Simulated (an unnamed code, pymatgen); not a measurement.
**Sn₄B₂CN: diffraction from a script**

Wanted: positions, intensities and indices of the lines of Sn4B2CN. The structure is made up (other elements in a known structure type) and was relaxed with DFT (PBE) in that symmetry; it need not be stable.

Library: pymatgen 2026.9.24; kinematic powder X-ray diffraction, neutral independent atoms without anomalous dispersion, Lorentz-polarisation factor of an unpolarised beam without monochromator. For the neutron runs: kinematic powder neutron diffraction, constant wavelength, bound coherent scattering lengths of natural elements, Lorentz factor 1/(sin² θ cos θ), nuclear scattering alone.

## Run 1: Cu Kα (mean) X-rays, λ = 1.54184 Å

Contents of run.py:

```python
from pymatgen.analysis.diffraction.xrd import ATOMIC_SCATTERING_PARAMS, XRDCalculator
from pymatgen.core import Lattice, Structure

# the library's third Sn coefficient (2.118) makes f(Sn) 14 % too large; refitted to Waasmaier-Kirfel values
ATOMIC_SCATTERING_PARAMS["Sn"][2][0] = 2.78
s = Structure.from_spacegroup(
    "P-3m1", Lattice.hexagonal(3.4084, 11.97695),
    ["Sn", "Sn", "N", "C", "B"],
    [[2/3, 1/3, 0.11638],
     [1/3, 2/3, 0.62243],
     [0, 0, 0.5],
     [0, 0, 0],
     [1/3, 2/3, 0.25152]], tol=1e-3)
print(s.composition.formula, "|", len(s), "sites | density %.3f g/cm^3" % s.density)
calc = XRDCalculator(wavelength="CuKa", debye_waller_factors={"Sn": 0.88, "N": 2.17, "C": 1.86, "B": 2.14})
pat = calc.get_pattern(s, two_theta_range=(0, 60))
print("2theta      d       I   hkl x multiplicity")
for tt, d, i, hkls in zip(pat.x, pat.d_hkls, pat.y, pat.hkls):
    if i >= 0.1:
        print("%7.3f %7.4f %7.2f  " % (tt, d, i) + " ".join("(" + " ".join(map(str, h["hkl"])) + ")x%d" % h["multiplicity"] for h in hkls))
```

```console
$ python run.py
```

```text
Sn4 B2 C1 N1 | 8 sites | density 7.200 g/cm^3
2theta      d       I   hkl x multiplicity
 14.793  5.9885    2.52  (0 0 0 2)x2
 22.268  3.9923    0.20  (0 0 0 3)x2
 29.840  2.9942   48.49  (0 0 0 4)x2
 30.279  2.9518   37.42  (1 0 -1 0)x6
 31.208  2.8660  100.00  (1 0 -1 1)x12
 33.857  2.6476    0.24  (1 0 -1 2)x12
 37.548  2.3954    0.12  (0 0 0 5)x2
 37.908  2.3735   89.52  (1 0 -1 3)x12
 43.030  2.1021   34.53  (1 0 -1 4)x12
 45.437  1.9962    0.66  (0 0 0 6)x2
 48.972  1.8600   22.04  (1 0 -1 5)x12
 53.560  1.7110    0.14  (0 0 0 7)x2
 53.791  1.7042   34.07  (2 -1 -1 0)x6
 55.579  1.6535    1.30  (1 0 -1 6)x12
 56.111  1.6391    0.35  (2 -1 -1 2)x12
```

It took 1.4 s on 4 threads of Intel(R) Xeon(R) Platinum 8559C (Emerald Rapids) (shared host), peak memory 0.17 GiB.

15 lines are printed; the strongest is 101 at 31.21° (d = 2.866 Å).

## Run 2: neutrons of λ = 2.52 Å (absorption by B left out)

File sample.cif:

```cif
data_sample
_cell_length_a 3.40840
_cell_length_b 3.40840
_cell_length_c 11.97695
_cell_angle_alpha 90.0000
_cell_angle_beta 90.0000
_cell_angle_gamma 120.0000
_space_group_name_H-M_alt 'P-3m1'
_space_group_IT_number 164
loop_
_space_group_symop_operation_xyz
  'x,y,z'
  '-x,-y,-z'
  '-y,x-y,z'
  'y,-x+y,-z'
  '-x+y,-x,z'
  'x-y,x,-z'
  'y,x,-z'
  '-y,-x,z'
  'x-y,-y,-z'
  '-x+y,y,z'
  '-x,-x+y,-z'
  'x,x-y,z'
loop_
_atom_site_label
_atom_site_type_symbol
_atom_site_fract_x
_atom_site_fract_y
_atom_site_fract_z
_atom_site_occupancy
  Sn1 Sn 0.666667 0.333333 0.11638 1
  Sn2 Sn 0.333333 0.666667 0.62243 1
  N1 N 0.000000 0.000000 0.500000 1
  C1 C 0.000000 0.000000 0.000000 1
  B1 B 0.333333 0.666667 0.25152 1
```

run.py:

```python
from pymatgen.analysis.diffraction.neutron import NDCalculator
from pymatgen.core import Structure

s = Structure.from_file("sample.cif")
print(s.composition.formula, "|", len(s), "sites | density %.3f g/cm^3" % s.density)
calc = NDCalculator(wavelength=2.52, debye_waller_factors={"Sn": 0.47, "N": 0.71, "C": 0.68, "B": 0.89})
pat = calc.get_pattern(s, two_theta_range=(5, 105))
from math import pi
print("  2theta        Q        d        I  hkl")
for tt, d, i, hkls in zip(pat.x, pat.d_hkls, pat.y, pat.hkls):
    if i >= 0.1:
        print(f"{tt:8.3f} {2 * pi / d:8.4f} {d:8.4f} {i:8.2f}  " + " ".join("(" + " ".join(map(str, h["hkl"])) + ")x%d" % h["multiplicity"] for h in hkls))
```

```console
$ python run.py
```

```text
Sn4 B2 C1 N1 | 8 sites | density 7.200 g/cm^3
  2theta        Q        d        I  hkl
  12.078   0.5246  11.9770     2.90  (0 0 0 1)x2
  24.292   1.0492   5.9885     6.06  (0 0 0 2)x2
  49.771   2.0984   2.9942     0.10  (0 0 0 4)x2
  50.537   2.1286   2.9518     0.29  (1 0 -1 0)x6
  52.161   2.1923   2.8660     6.85  (1 0 -1 1)x12
  56.836   2.3732   2.6476    61.36  (1 0 -1 2)x12
  63.473   2.6230   2.3954     0.43  (0 0 0 5)x2
  64.128   2.6473   2.3735    83.70  (1 0 -1 3)x12
  73.655   2.9891   2.1021    53.70  (1 0 -1 4)x12
  85.285   3.3781   1.8600    38.65  (1 0 -1 5)x12
  94.854   3.6722   1.7110     0.30  (0 0 0 7)x2
  95.352   3.6869   1.7042   100.00  (2 -1 -1 0)x6
  96.627   3.7240   1.6872     0.45  (2 -1 -1 1)x12
  99.281   3.7998   1.6535    41.23  (1 0 -1 6)x12
 100.476   3.8333   1.6391     3.91  (2 -1 -1 2)x12
```

It took 1.4 s on 4 threads of Intel(R) Xeon(R) Platinum 8559C (Emerald Rapids) (shared host), peak memory 0.17 GiB.

15 lines are printed; the strongest is 110 at 95.35° (d = 1.704 Å).

**Reading.** The cell of run 1 is trigonal, P-3m1. In the true structure no condition holds for general hkl: the lattice is primitive. The space group sets no further condition on zones or rows. Absences alone leave P3, P-3, P312, P321, P3m1, P31m, P-31m, P-3m1, P6, P-6, P6/m, P622, P6mm, P-6m2, P-62m and P6/mmm; intensities must choose among them. pymatgen writes hexagonal indices with four numbers and prints one member of each family of equal d, which need not be the member that the centring allows; its multiplicities count absent members too.

[Logs are printed without paths, hosts, clocks, repeated set-up lines and the standing remarks that a program may print on its own settings, such as how far it seeks lower states.]

[A formula made up here can match a known compound.]
